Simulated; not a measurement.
# Simulated STM of 2H-VSeTe, 2 layers, 2H stacking, part 4 of 4

What would an STM show on 2H-VSeTe, 2 layers, 2H stacking at several biases?

Plane-wave DFT, PBE-D3(BJ), built-in PAW (the session's first sound run).

So far, work function, upper face (eV): step 3 (band densities for the images, PBE D3(BJ)) 5.28; step 4 (another functional: hamiltonian.xc = "lda") 5.50; step 5 (another functional: hamiltonian.xc = "rpbe") 5.19.

### Step 6. Varying the input

This step: plane-wave DFT, PBE-D3(BJ), built-in PAW; Tersoff-Hamann images.

A run with a changed input: it repeats the earlier run that gave the images with kpoints.mp_grid.grid from [24, 24, 1] to [5, 5, 1]; its output block differs too.

Contents of input.yaml:

```yaml
crystal:
  lattice:
    - [3.4187280528, 0.0, 0.0]
    - [-1.7093640264, 2.9607053423, 0.0]
    - [0.0, 0.0, 26.7715624632]
  atoms:
    - { symbol: Te, position: [0.3333333333, 0.6666666667, 0.3175010802], spin: -0.04 }
    - { symbol: V, position: [0.0, 0.0, 0.3862942269], spin: 0.72 }
    - { symbol: Se, position: [0.3333333333, 0.6666666667, 0.4418520701], spin: -0.02 }
    - { symbol: Te, position: [0.0, 0.0, 0.5576188412], spin: 0.05 }
    - { symbol: V, position: [0.3333333333, 0.6666666667, 0.6264475786], spin: -0.85 }
    - { symbol: Se, position: [0.0, 0.0, 0.6824989198], spin: 0.02 }
magnetization:
  spin_polarized: true
kpoints:
  mp_grid: { grid: [5, 5, 1] }
hamiltonian:
  xc: pbe
  dispersion: d3bj
scf:
  occupations: { method: fermi_dirac, width: 0.05 }
  convergence: { dr2_threshold: 1.0e-09 }
  n_extra_bands: 13
efield:
  axis: 3
  dipole_correction: true
  ramp_position: 0.97
  ramp_width: 0.06
output:
  band_densities: [{ e_range: [-2.0, 0] }, { e_range: [0, 2.0] }]
  write_potential: true
  write_density: true
  volumetric_format: npy
```

On the command line:

```
dft run input.yaml --threads 4 --pin off --max-ram 6144MiB --backend cpu --events-out ev --progress --plain --runs-dir out
```

Numbers of over 12 decimals in the logs are rounded to 6 here.

The log of the run:

```text
[...]
Crystal: 6 atoms, lattice volume = 270.978 Å³
Basis set: ecut = 420 eV, 5261 PW (Γ)
Bands: 58, of which v1, the nominal top of the filled ones, is band 45 counted from 1 (44 counted from 0)
Symmetry: 6 space group operations
k-points: 5 of 25 (time reversal used)
[...]
Starting moments: Σ|m| = 1.7 μB on 6 of 6 sites
[...]
SCF iter   1: F=—  HF=-30727.195085 eV  |F-HF|=—  |Δ(HF+E_count)|=         —  Δρ=1.36e-2 (↑1.36e-2 ↓1.35e-2)  dr2=3.20e0  dr2_m=1.19e-1  M=-0.133 μB ∫|m|=1.149 μB  β_m=1.00  ethr=3.10e-3  p=0.000 e·Å  D=2.42e-8 V/Å  ΔV_dip=-0.00 eV  dr2_dipole=3.21e-2  V_vac-E_F(+/−)=5.89/5.89 eV  ⟨swp⟩=9.5  Hψ=2536  notcnv=0  defer=5
[...]
SCF iter  18: F=-30728.299508 eV  HF=-30728.299508 eV  |F-HF|=7.28e-11  |Δ(HF+E_count)|=  6.18e-11  Δρ=6.44e-8 (↑4.88e-8 ↓6.44e-8)  dr2=1.41e-10  dr2_m=1.81e-12  M=-0.122 μB ∫|m|=2.378 μB  ethr=1.00e-12  p=-0.026 e·Å  D=-1.72e-2 V/Å  ΔV_dip=0.46 eV  dr2_dipole=3.47e-11  V_vac-E_F(+/−)=5.32/4.86 eV  ⟨swp⟩=11.5  Hψ=1997  notcnv=0
SCF 1 converged in 18 iterations: F = -30728.299508 eV  dr2 = 1.41e-10
[...]
SCF converged after 18 iterations
Magnetization: -0.1217 μB (44.9391 up, 45.0609 down)
Absolute magnetization: 2.3782 μB (∫|ρ↑−ρ↓|, with the PAW one-centre terms)
[...]
Per-site moments (μB) at R_I (Å): [(-0.050664, 1.113579), (0.764542, 1.019482), (-0.018904, 1.019482), (0.058644, 1.113847), (-0.865604, 1.022771), (0.021191, 1.022771)]
Free energy (F): -30728.299508 eV
[...]
Internal energy: -30728.276041 eV  (E = F + TS)
E sigma→0 (E₀):  -30728.287775 eV
Entropy (-TS):   -0.023467 eV (-3.911 meV/atom)
Fermi energy:    2.811184 eV
Dipole field:    D = -0.017184 V/Å  (p = -0.025733 e·Å, saw-weighted, corrected)
Work function:   Φ+ = 5.3249 eV   Φ− = 4.8649 eV
[...]
--- Band table (eV; the first three rows and the last of 10) ---
  k-point 0 ↑: bands = [... 41 lower, 2.2952, 2.7683, 2.7683, 3.1951, 3.8089, 5.3166, 5.3166, 5.6532, ... 9 higher]
  k-point 1 ↑: bands = [... 41 lower, 1.9217, 2.0281, 2.4682, 2.6724, 3.4253, 4.2584, 4.6870, 4.8399, ... 9 higher]
  k-point 2 ↑: bands = [... 41 lower, 1.6290, 2.1375, 2.2076, 2.4289, 2.9226, 3.8744, 3.8860, 4.6567, ... 9 higher]
  k-point 4 ↓: bands = [... 41 lower, 0.3449, 1.5234, 1.6041, 2.5913, 3.3512, 3.5384, 4.1590, 4.5269, ... 9 higher]
--- Band densities, each state counted as filled ---
  window                                       electrons  max residual (eV)  cut levels
  e_range: [-2, 0]                   5.640000 + 5.640000             3.2e-6           0
  e_range: [0, 2]                    4.400000 + 4.880000             3.9e-4           0
```

Wall time 7.5 s (4 threads of Arm Neoverse V2, shared host); peak memory 0.79 GiB.

```csv
quantity,this run,earlier run,difference
"work function, upper face (eV)",5.325,5.281,0.043
"work function, lower face (eV)",4.865,4.751,0.11
dipole along the normal (e·Å),-0.02573,-0.02970,0.0040
total moment (μB),-0.1217,-0.1623,0.041
decay constant at -2 V (Å⁻¹),1.358,1.325,0.033
"corrugation at -2 V, setpoint from 3 Å (Å)",0.5586,0.5199,0.039
"corrugation at -2 V, setpoint from 3 Å, polarised tip (Å)",0.5513,0.5284,0.023
decay constant at +2 V (Å⁻¹),1.072,1.076,-0.0040
"corrugation at +2 V, setpoint from 3 Å (Å)",0.1923,0.2079,-0.016
```

What moves beyond 0.01 in its unit (for the dipole 0.5 % and 5e-5 e·Å, for corrugations under 0.1 Å a tenth of their size): dipole along the normal (+0.00397 e·Å), work function, lower face (+0.114 eV), work function, upper face (+0.0434 eV), corrugation at -2 V, setpoint from 3 Å (+0.0387 Å) and decay constant at -2 V (+0.0335 Å⁻¹), among others.

The change shows in the results, which are not taken further.

### Step 7. A changed input: efield.amplitude = 0.2

Another changed input: it repeats the earlier run that gave the images with efield.amplitude to 0.2; its output block differs too.

input.yaml: that of step 6 with these lines changed.

```diff
@@ -15,3 +15,3 @@
 kpoints:
-  mp_grid: { grid: [5, 5, 1] }
+  mp_grid: { grid: [24, 24, 1] }
 hamiltonian:
@@ -28,2 +28,3 @@
   ramp_width: 0.06
+  amplitude: 0.2
 output:
```

The log of the run:

```text
[...]
Crystal: 6 atoms, lattice volume = 270.978 Å³
Basis set: ecut = 420 eV, 5261 PW (Γ)
Bands: 58, of which v1, the nominal top of the filled ones, is band 45 counted from 1 (44 counted from 0)
Symmetry: 6 space group operations
k-points: 61 of 576 (time reversal used)
[...]
Starting moments: Σ|m| = 1.7 μB on 6 of 6 sites
[...]
SCF iter   1: F=—  HF=-30727.223543 eV  |F-HF|=—  |Δ(HF+E_count)|=         —  Δρ=1.39e-2 (↑1.34e-2 ↓1.39e-2)  dr2=3.18e0  dr2_m=1.29e-1  M=-0.090 μB ∫|m|=1.133 μB  β_m=1.00  ethr=3.10e-3  p=0.138 e·Å  D=9.23e-2 V/Å  ΔV_dip=-2.47 eV  dr2_dipole=1.33e-2  V_vac-E_F(+/−)=7.07/4.64 eV  ⟨swp⟩=10.4  Hψ=32026  notcnv=0  defer=56
[...]
SCF iter  15: F=-30728.343162 eV  HF=-30728.343162 eV  |F-HF|=1.56e-10  |Δ(HF+E_count)|=  1.82e-11  Δρ=7.51e-8 (↑4.23e-8 ↓7.51e-8)  dr2=1.58e-10  dr2_m=3.41e-12  M=-0.166 μB ∫|m|=2.252 μB  ethr=1.00e-12  p=0.108 e·Å  D=7.19e-2 V/Å  ΔV_dip=-1.92 eV  dr2_dipole=6.05e-14  V_vac-E_F(+/−)=6.46/3.48 eV  ⟨swp⟩=12.1  Hψ=26933  notcnv=0
SCF 1 converged in 15 iterations: F = -30728.343162 eV  dr2 = 1.58e-10
[...]
SCF converged after 15 iterations
Magnetization: -0.1660 μB (44.9170 up, 45.0830 down)
Absolute magnetization: 2.2518 μB (∫|ρ↑−ρ↓|, with the PAW one-centre terms)
[...]
Per-site moments (μB) at R_I (Å): [(-0.041444, 1.113579), (0.719452, 1.019482), (-0.020350, 1.019482), (0.049622, 1.113847), (-0.848331, 1.022771), (0.016486, 1.022771)]
Free energy (F): -30728.343162 eV
[...]
Internal energy: -30728.327457 eV  (E = F + TS)
E sigma→0 (E₀):  -30728.335309 eV
Entropy (-TS):   -0.015706 eV (-2.618 meV/atom)
Fermi energy:    2.881592 eV
Dipole field:    D = 0.071899 V/Å  (p = 0.107670 e·Å, saw-weighted, corrected)
Work function:   not extracted (applied field tilts the vacuum); planar V_es + V_field profile in the machine report
[...]
--- Band table (eV; the first three rows and the last of 122) ---
  k-point 0 ↑: bands = [... 41 lower, 2.2545, 2.7946, 2.7946, 3.1923, 3.8327, 5.2710, 5.2710, 5.6861, ... 9 higher]
  k-point 1 ↑: bands = [... 41 lower, 2.2336, 2.7447, 2.7717, 3.1832, 3.8167, 5.2047, 5.2626, 5.6106, ... 9 higher]
  k-point 2 ↑: bands = [... 41 lower, 2.1767, 2.5991, 2.7098, 3.1329, 3.7685, 5.0537, 5.2259, 5.4316, ... 9 higher]
  k-point 60 ↓: bands = [... 41 lower, -0.0248, 1.5356, 1.5422, 2.7183, 3.4155, 3.4255, 4.3080, 4.4135, ... 9 higher]
--- Band densities, each state counted as filled ---
  window                                       electrons  max residual (eV)  cut levels
  e_range: [-2, 0]                   5.359375 + 5.527778             3.5e-6           0
  e_range: [0, 2]                    4.531250 + 4.914931             4.8e-4           0
```

Elapsed: 75 s, on 4 threads; peak memory 2.1 GiB.

Numbers from this step:

| Item | Value |
| --- | --- |
| energy at zero smearing | -30728.3353 eV |
| total moment | -0.1660 μB |
| site moments | -0.04144, 0.7195, -0.02035, 0.04962, -0.8483, 0.01649 μB |
| dipole along the normal | 0.1077 e·Å |
| decay constant at -2 V | 1.395 Å⁻¹ |
| decay constant at +2 V | 1.159 Å⁻¹ |

Tip height over the top atom over a1 and a2. Constant current at the density 1.667e-04 e/Å^3, sample bias -2 V.

Values in Å, 12 rows by 16 columns, each cell a mean:
```
3.20 3.18 3.14 3.10 3.03 2.96 2.88 2.84 2.85 2.90 2.99 3.05 3.11 3.15 3.19 3.20
3.16 3.13 3.08 3.03 2.94 2.87 2.81 2.80 2.85 2.92 3.00 3.06 3.12 3.15 3.17 3.17
3.09 3.06 2.99 2.93 2.84 2.78 2.74 2.77 2.85 2.92 3.00 3.05 3.10 3.12 3.13 3.12
3.01 2.96 2.89 2.82 2.75 2.71 2.72 2.77 2.85 2.91 2.98 3.02 3.05 3.07 3.06 3.05
2.91 2.87 2.81 2.77 2.73 2.72 2.75 2.79 2.85 2.90 2.94 2.97 2.99 2.99 2.98 2.96
2.86 2.84 2.82 2.81 2.80 2.81 2.82 2.83 2.86 2.88 2.90 2.91 2.92 2.91 2.90 2.88
2.89 2.90 2.91 2.91 2.91 2.90 2.89 2.88 2.87 2.86 2.86 2.85 2.86 2.86 2.87 2.88
2.98 3.00 3.01 3.01 3.00 2.98 2.95 2.92 2.88 2.85 2.83 2.83 2.85 2.87 2.91 2.94
3.07 3.09 3.09 3.09 3.06 3.04 2.99 2.94 2.89 2.85 2.84 2.85 2.89 2.94 2.99 3.03
3.14 3.15 3.15 3.13 3.10 3.06 3.00 2.94 2.88 2.86 2.86 2.90 2.97 3.02 3.08 3.11
3.19 3.19 3.17 3.15 3.10 3.06 2.98 2.93 2.88 2.87 2.91 2.96 3.03 3.09 3.14 3.17
3.20 3.20 3.17 3.14 3.08 3.02 2.94 2.89 2.86 2.89 2.95 3.01 3.09 3.13 3.18 3.20
```
Columns: a1 from 0 to 0.958; rows upwards: a2 from 0 to 0.958.

Tip height over the top atom over a1 and a2. Constant current at the density 1.500e-04 e/Å^3, sample bias -2 V, tip polarisation 0.4 along the up spin.

Values in Å, 12 rows by 16 columns, each cell a mean:
```
3.20 3.18 3.14 3.10 3.03 2.96 2.88 2.84 2.85 2.90 2.99 3.05 3.12 3.16 3.19 3.20
3.16 3.13 3.08 3.03 2.94 2.87 2.81 2.80 2.85 2.92 3.00 3.06 3.12 3.15 3.17 3.18
3.10 3.06 2.99 2.93 2.84 2.77 2.74 2.77 2.85 2.92 3.00 3.05 3.10 3.12 3.13 3.12
3.01 2.96 2.89 2.82 2.74 2.70 2.71 2.76 2.85 2.91 2.98 3.02 3.05 3.07 3.06 3.05
2.91 2.87 2.81 2.76 2.72 2.72 2.75 2.79 2.85 2.89 2.94 2.97 2.99 2.99 2.98 2.95
2.85 2.84 2.82 2.81 2.80 2.80 2.82 2.83 2.85 2.87 2.89 2.90 2.91 2.91 2.89 2.88
2.88 2.90 2.91 2.91 2.91 2.90 2.89 2.88 2.86 2.85 2.85 2.85 2.85 2.85 2.86 2.87
2.97 3.00 3.01 3.01 3.00 2.98 2.95 2.92 2.87 2.84 2.82 2.82 2.84 2.86 2.91 2.94
3.07 3.09 3.10 3.09 3.07 3.04 2.99 2.94 2.88 2.84 2.82 2.84 2.89 2.93 2.99 3.03
3.14 3.15 3.15 3.14 3.10 3.06 3.00 2.94 2.88 2.85 2.86 2.90 2.96 3.02 3.08 3.11
3.19 3.19 3.18 3.15 3.11 3.06 2.98 2.92 2.87 2.86 2.90 2.96 3.03 3.09 3.14 3.17
3.21 3.20 3.18 3.14 3.08 3.02 2.94 2.89 2.86 2.88 2.95 3.01 3.09 3.14 3.18 3.20
```
Columns: a1 from 0 to 0.958; rows upwards: a2 from 0 to 0.958.

Tip height over the top atom over a1 and a2. Constant current at the density 2.158e-04 e/Å^3, sample bias +2 V.

Ten even steps from '0' (2.88 Å) to '9' (3.09 Å):
```
999887655433334556788999
998876544322234456788999
988765443222234456788999
887654322111223456788999
876543221001223456788888
765432110001123456778887
654422100001224456777777
554321000001234556677766
543210000001234556666665
432210000012234556666655
432211111122344555555554
332222122223344555555544
433322223334444555555444
444433344444445555555444
554444445555555555555555
555555555555555555555555
666666666665555555555666
777777776665555555556667
888888777665555555566777
888888877665555555667788
999998877665544556677889
999998876655444556678899
999998776554444556778999
999988765544344556788999
```
Columns: a1 from 0 to 0.958; rows upwards: a2 from 0 to 0.958.

Tip height over the top atom over a1 and a2. Constant current at the density 1.855e-04 e/Å^3, sample bias +2 V, tip polarisation 0.4 along the up spin.

Ten even steps from '0' (2.85 Å) to '9' (3.11 Å):
```
999887654433334456788999
998876544322234456788999
988765443222234456788999
887664432111234466788999
876544221001224456788888
765442210001224456778887
654432100001234456777777
544321000001234456667666
443210000001234456666665
432210000012234455565554
332211111122334455555544
332222222223344455555444
333332233333444444444444
444444444444444444444444
444444444444444444444444
555565555555544444445555
666666666655544444455566
777777776655544444555667
888888776665544445566677
888888877655544455567788
999998876655444455667889
999998876654444456678899
999998776544444456778999
999988765443334456788999
```
Columns: a1 from 0 to 0.958; rows upwards: a2 from 0 to 0.958.

Site moment by atom:

```csv
atom,site moment (μB)
Te1,-0.041
V2,0.719
Se3,-0.020
Te4,0.050
V5,-0.848
Se6,0.016
```

```csv
quantity,this run,earlier run,difference
dipole along the normal (e·Å),0.1077,-0.02970,0.14
total moment (μB),-0.1660,-0.1623,-0.0038
decay constant at -2 V (Å⁻¹),1.395,1.325,0.070
"corrugation at -2 V, setpoint from 3 Å (Å)",0.5118,0.5199,-0.0081
"corrugation at -2 V, setpoint from 3 Å, polarised tip (Å)",0.5197,0.5284,-0.0087
decay constant at +2 V (Å⁻¹),1.159,1.076,0.083
"corrugation at +2 V, setpoint from 3 Å (Å)",0.2074,0.2079,-5.0e-4
```

The applied field differs between the two, so the dipoles differ in any case.

Besides the dipole, what moves beyond 0.01 in its unit (for the dipole 0.5 % and 5e-5 e·Å, for corrugations under 0.1 Å a tenth of their size): decay constant at +2 V (+0.0834 Å⁻¹) and decay constant at -2 V (+0.0697 Å⁻¹).

### Step 8. Outcome

| Item | Value |
| --- | --- |
| work function | 5.28 eV |
| filled states, sample bias -1.2 V, setpoint the mean density at 3 Å | corrugation 0.51 Å, highest over Se |
| filled states, sample bias -1.2 V, setpoint the mean density at 5 Å | corrugation 0.089 Å, highest over Se |
| filled states, sample bias -2 V, setpoint the mean density at 3 Å | corrugation 0.52 Å, highest over Se |
| filled states, sample bias -2 V, setpoint the mean density at 5 Å | corrugation 0.10 Å, highest over Se |
| filled states, sample bias -2.8 V, setpoint the mean density at 3 Å | corrugation 0.43 Å, highest over Se |
| filled states, sample bias -2.8 V, setpoint the mean density at 5 Å | corrugation 0.094 Å, highest over Se |
| empty states, sample bias +1.2 V, setpoint the mean density at 3 Å | corrugation 0.34 Å, highest over Se |
| empty states, sample bias +1.2 V, setpoint the mean density at 5 Å | corrugation 0.052 Å, highest over Se |
| empty states, sample bias +2 V, setpoint the mean density at 3 Å | corrugation 0.21 Å, highest over Se |
| empty states, sample bias +2 V, setpoint the mean density at 5 Å | corrugation 0.026 Å, highest over Se |
| empty states, sample bias +2.8 V, setpoint the mean density at 3 Å | corrugation 0.16 Å, highest over Se |
| empty states, sample bias +2.8 V, setpoint the mean density at 5 Å | corrugation 0.022 Å, highest over Se |

**Reading.** The bright spots lie over Se in the filled states and over Se in the empty states, with corrugations from 0.022 to 0.52 Å. Between 3 and 5 Å the density falls as exp(−2κz) with κ from 1.02 to 1.35 Å⁻¹, so the current drops by a factor of 7.7 to 15 per ångström. A spin-polarised tip changes the corrugation; over all biases run the largest change is from 0.21 to 0.26 Å. The Tersoff-Hamann model takes an s-wave tip and leaves out forces between tip and sample. The magnetic order is the one reached from the typed start; other orders were not compared. Spin-orbit coupling is left out, which matters for the bands of elements this heavy.

[Logs are printed without paths, hosts, clocks, repeated set-up lines and the standing remarks that a program may print on its own settings, such as how far it seeks lower states.]

[Hosts, paths, dates, database ids (printed as entryN), source tags and the programs' standing remarks are cut or masked in the printed files.]
